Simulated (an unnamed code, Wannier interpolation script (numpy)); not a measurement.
## honeycomb As sheet capped with H on both sides: topological class of the filled bands

Aim: the topological invariants of the filled bands of honeycomb As sheet capped with H on both sides with spin–orbit coupling.

Method: PBE, plane waves, spinors with spin–orbit coupling, in the unnamed code.

### Step 1. Starting point

The cell holds 4 atoms: 2 As and 2 H. Its edges and angles: a = 4.361 Å, b = 4.361 Å, c = 16.150 Å, α = 90.0°, β = 90.0°, γ = 120.0°. own sheet built from covalent radii, 13 A of vacuum; start for a relaxation. Vacuum lies along c.

 

### Step 2. Coarse relaxation

The built sheet is only a guess, so atoms and in-plane cell are relaxed first, cheaply: no spin–orbit coupling and a coarse mesh. The height of the cell is held.

Contents of input.yaml:

```yaml
crystal:
  lattice:
    - [4.360931, 0.0, 0.0]
    - [-2.180465, 3.776677, 0.0]
    - [0.0, 0.0, 16.15]
  atoms:
    - { symbol: As, position: [0.33333333, 0.66666667, 0.50464396] }
    - { symbol: As, position: [0.66666667, 0.33333333, 0.49535604] }
    - { symbol: H, position: [0.33333333, 0.66666667, 0.59752322] }
    - { symbol: H, position: [0.66666667, 0.33333333, 0.40247678] }
kpoints:
  mp_grid: { grid: [5, 5, 1] }
scf:
  occupations: { method: fermi_dirac, width: 0.05 }
  max_iter: 100
  lower_state_search: "off"
hamiltonian:
  xc: pbe
  pseudopotentials: { kind: paw, paw: { folder: soft_1 } }
relax:
  adjacent_minimum: "off"
  f_tol: 0.05
  max_steps: 40
  cell: { fix: [c, alpha, beta] }
```

Launch:

```
> dft run input.yaml --threads 4 --pin off --max-ram 10240MiB --backend cpu --events-out ev --progress --plain --runs-dir out
```

Numbers of over 12 decimals in the logs are rounded to 6 here.

The program printed:

```text
Engine: dft, aarch64-unknown-linux-gnu
Pseudopotentials: kind: paw
Pseudopotential: As, paw, valence charge 15, recommended cutoff 420 eV (normal), soft_1/As.paw
Pseudopotential: H, paw, valence charge 1, recommended cutoff 420 eV (normal), soft_1/H.paw
Functional definition: PBE
  parameter kappa = 0.804
  parameter beta = 0.066725
  exchange = pbe_x(kappa = kappa, mu = beta*pi^2/3)
[...]
cell:  # Å, volume = 300.5191 Å³
    - [4.635371, -3.0684189095363415e-7, 0]
    - [-2.317685, 4.014349, 0]
    - [0, 0, 16.15]
  atoms:
    - { symbol: As, position: [0.333333, 0.666667, 0.499564] }
    - { symbol: As, position: [0.666667, 0.333333, 0.500436] }
    - { symbol: H, position: [0.333333, 0.666667, 0.594400] }
    - { symbol: H, position: [0.666667, 0.333333, 0.405600] }
[key lines of the parts left out:]
SCF converged after 6 iterations
Free energy (F): -9743.530648 eV
Fermi energy:    -1.468289 eV
P = ⅓ Tr σ = 0.0106 GPa (0.106 kbar)
```

Wall time 2.5 s (4 threads of Arm Neoverse V2, shared host); peak memory 0.49 GiB.

Step by step:

```tsv
step	energy less that of the first step (eV)	largest force component (eV/Å)	pressure (GPa)	volume (Å³)
1	0.0000	1.0643	2.00	265.99
2	-0.2230	0.5278	0.39	292.55
3	-0.3044	0.0667	-0.01	301.20
4	-0.3048	0.0038	0.00	300.52
5*	-0.3101	0.0019	0.01	300.52
```

Relaxation steps marked * repeat the geometry before them on a plane-wave basis chosen anew for their cell, so energy and pressure can jump there.

Forces are held to the 12 operations that the run works with; a distortion that breaks them can't arise in this run.

```tsv
cell as run	before	after	change
a (Å)	4.361	4.635	+6.3 %
b (Å)	4.361	4.635	+6.3 %
```

The atoms that moved most (Å, along periodic axes as changes of fractional coordinates times the final cell, across vacuum about the mean position):

```tsv
atom	dx	dy	dz	length
As1	0.000	0.000	-0.082	0.082
As2	0.000	0.000	0.082	0.082
H4	0.000	0.000	0.050	0.050
H3	0.000	0.000	-0.050	0.050
```

The relaxed structure:

```xyz
4
Lattice="4.6354 0.0000 0.0000 -2.3177 4.0143 0.0000 0.0000 0.0000 16.1500" Properties=species:S:1:pos:R:3
As    0.0000    2.6762    8.0680
As    2.3177    1.3381    8.0820
H     0.0000    2.6762    9.5996
H     2.3177    1.3381    6.5504
```

### Step 3. Relaxation

A finer mesh and a tighter force limit carry the relaxation on; a new start also renews the basis for the changed cell.

input.yaml, the sections that differ from step 2:

```yaml
crystal:
  lattice:
    - [4.6353708661, -3.068e-07, 0.0]
    - [-2.3176851673, 4.0143490795, 0.0]
    - [0.0, 0.0, 16.15]
  atoms:
    - { symbol: As, position: [0.3333333333, 0.6666666667, 0.4995637806] }
    - { symbol: As, position: [0.6666666667, 0.3333333333, 0.5004362194] }
    - { symbol: H, position: [0.3333333333, 0.6666666667, 0.5943999626] }
    - { symbol: H, position: [0.6666666667, 0.3333333333, 0.4056000374] }
kpoints:
  mp_grid: { grid: [6, 6, 1] }
relax:
  adjacent_minimum: "off"
  f_tol: 0.01
  max_steps: 60
  cell: { fix: [c, alpha, beta] }
# scf, hamiltonian: as in step 2
```

The program printed:

```text
[...]
Crystal: 4 atoms, lattice volume = 300.519 Å³
Basis set: ecut = 420 eV, 5891 PW (Γ), exchange–correlation on 64×64×216 points (8 copies of the dense FFT grid, shifted against one another)
Bands: 20, of which v1, the nominal top of the filled ones, is band 16 counted from 1 (15 counted from 0)
Symmetry: 12 space group operations
[...]
k-points: 7 of 36
[...]
--- Relaxed structure (1 steps of the walk, 1 accepted, 1 SCFs on fresh bases) ---
[...]
cell:  # Å, volume = 300.5191 Å³
    - [4.635371, -3.0683083375402127e-7, 0.0]
    - [-2.317685, 4.014349, 0.0]
    - [0.0, 0.0, 16.15]
  atoms:
    - { symbol: As, position: [0.333333, 0.666667, 0.499564] }
    - { symbol: As, position: [0.666667, 0.333333, 0.500436] }
    - { symbol: H, position: [0.333333, 0.666667, 0.5943999626] }
    - { symbol: H, position: [0.666667, 0.333333, 0.405600] }
[key lines of the parts left out:]
SCF converged after 4 iterations
Free energy (F): -9743.484707 eV
Fermi energy:    -1.109762 eV
P = ⅓ Tr σ = 0.0310 GPa (0.310 kbar)
```

Run time: 1.2 s. Hardware: 4 threads; peak memory 0.51 GiB; 4.1 s of CPU time.

Little changed from the start: no atom moved by 0.005 Å and no cell edge by 0.1 %.

### Step 4. The state with spin–orbit coupling, the unnamed code

Spin–orbit coupling can change the order of the bands, so the run uses two-component states.

Contents of input.yaml:

```yaml
crystal:
  lattice:
    - [4.6353708662, -3.068e-07, 0.0]
    - [-2.3176851674, 4.0143490795, 0.0]
    - [0.0, 0.0, 16.15]
  atoms:
    - { symbol: As, position: [0.3333333333, 0.6666666667, 0.4995637806] }
    - { symbol: As, position: [0.6666666667, 0.3333333333, 0.5004362194] }
    - { symbol: H, position: [0.3333333333, 0.6666666667, 0.5943999626] }
    - { symbol: H, position: [0.6666666667, 0.3333333333, 0.4056000374] }
kpoints:
  mp_grid: { grid: [5, 5, 1] }
  band_path:
    path:
      - [0.0, 0.0, 0.0]
      - [0.5, 0.0, 0.0]
      - [0.3333333333, 0.3333333333, 0.0]
      - [0.0, 0.0, 0.0]
    npoints: 15
scf:
  occupations: { method: fermi_dirac, width: 0.05 }
  n_extra_bands: 10
  max_iter: 120
  lower_state_search: "off"
hamiltonian:
  xc: pbe
  pseudopotentials: { kind: paw_fr, paw: { folder: soft_1 } }
magnetization:
  noncollinear: true
  spin_orbit: true
output:
  write_bands: true
  eigenvalues: true
checkpoint:
  write: ck
```

The program printed:

```text
[...]
non-collinear run that drives no moment, with spin-orbit: no starting moment large enough to seed its density (crystal.atoms[].spin), no starting occupations that ask for one, no magnetisation constraint and no magnetic field, so the semilocal B_xc is pinned to zero
Crystal: 4 atoms, lattice volume = 300.519 Å³
Basis set: ecut = 420 eV, 5891 PW (Γ)
[...]
k-point 0: bands = [... 28 lower, -4.8505, -4.8505, -4.7922, -4.7922, -0.6923, -0.6923, -0.5232, -0.5232, ... 6 higher]
  k-point 1: bands = [... 28 lower, -5.1031, -5.1031, -4.1038, -4.1038, -0.5559, -0.5559, 0.2938, 0.2938, ... 6 higher]
  k-point 2: bands = [... 28 lower, -5.5577, -5.5577, -3.6359, -3.6359, 0.7048, 0.7048, 1.2174, 1.2174, ... 6 higher]
  k-point 4: bands = [... 28 lower, -5.8814, -5.8814, -2.3426, -2.3426, -0.0466, -0.0466, 1.6451, 1.6451, ... 6 higher]
[key lines of the parts left out:]
SCF converged after 8 iterations
Magnetization: |M| = 0.0000 μB,  M = (+0.0000, +0.0000, +0.0000) μB
Free energy (F): -9743.784274 eV
Fermi energy:    -1.484200 eV
```

The job ended after 16 s (4 threads; peak memory 1.2 GiB; 64 s of CPU time).

Numbers from this step:

```
Fermi energy                      : -1.484 eV
gap, the smaller of mesh and path : 0.196 eV
```

The run, held to time reversal, converged; its Fermi energy lies at -1.48 eV on this program's zero.

### Step 5. Topological invariants

The run restarts from the converged density, follows the filled states over planes of the zone, and reads parities where the symmetry of the state allows it.

input.yaml, as its differences from that of step 4:

```diff
@@ -12,9 +12,2 @@
   mp_grid: { grid: [5, 5, 1] }
-  band_path:
-    path:
-      - [0.0, 0.0, 0.0]
-      - [0.5, 0.0, 0.0]
-      - [0.3333333333, 0.3333333333, 0.0]
-      - [0.0, 0.0, 0.0]
-    npoints: 15
 scf:
@@ -30,6 +23,5 @@
   spin_orbit: true
+checkpoint:
+  read: ck
 output:
-  write_bands: true
-  eigenvalues: true
-checkpoint:
-  write: ck
+  topological_invariants: true
```

The program printed:

```text
[...]
Crystal: 4 atoms, lattice volume = 300.519 Å³
Basis set: ecut = 420 eV, 5891 PW (Γ)
Bands: 42, of which v1, the nominal top of the filled ones, is band 32 counted from 1 (31 counted from 0)
Symmetry: 12 space group operations + 12 with time reversal
[...]
k-points: 5 of 25
[...]
--- Topological invariants of the lowest 32 bands, as many as the electrons (of this functional, at the state reached) ---
  two sampled axes: the sheet's index is ν = 1
  bands 32 and 33 are separated throughout the plane, as estimated from the states at the SCF's k-points
  smallest direct gap kept (no minimum is searched for): 0.2058 eV, known to 1.1e-3 eV, at k = (0.3354, 0.3354, 0.0000) in reciprocal vectors
  plane       ν
  k3 = 0      1
[key lines of the parts left out:]
Converged-ψ floor refinement (derivative, response, wavefunction or occupation consumer): ⟨swp⟩=6.2  Hψ=798  notcnv=0
SCF converged after 2 iterations
Magnetization: |M| = 0.0000 μB,  M = (+0.0000, +0.0000, +0.0000) μB
Free energy (F): -9743.784274 eV
Fermi energy:    -1.484204 eV
```

Run time: 13 s. Hardware: 4 threads; peak memory 1.1 GiB; 48 s of CPU time.

Planes of the zone:

```tsv
normal	place	result
b3	centre	ν = 1
```

Odd-parity filled bands at the time-reversal-invariant points:

```tsv
k	odd bands
(0.0, 0.0, 0.0)	14
(0.0, 0.5, 0.0)	16
(0.5, 0.0, 0.0)	16
(0.5, 0.5, 0.0)	16
```

The Z₂ index is 1: the filled bands are those of a quantum spin Hall system, with protected edge states across the direct gap.

### Step 6. What came out

```yaml
direct_gap_between_filled_and_empty_bands: open
z_index_of_the_sheet: 1
```

In words: The Z₂ index is 1: the filled bands are those of a quantum spin Hall system, with protected edge states across the direct gap. Semilocal functionals can invert narrow gaps falsely.

[Logs and program files are shortened in this print: banners, set-up blocks, solver, clock and traceback lines can be left out without a mark of their own.]

[Logs are printed without paths, hosts, clocks, repeated set-up lines and the standing remarks that a program may print on its own settings, such as how far it seeks lower states.]

[Hosts, paths, dates, database ids (printed as entryN), source tags and the programs' standing remarks are cut or masked in the printed files.]

[Where a cell is said to come from a database of computed structures, the database is the Materials Project.]

[Lattice constants of own cells that a recipe calls measured were typed without a cited source.]
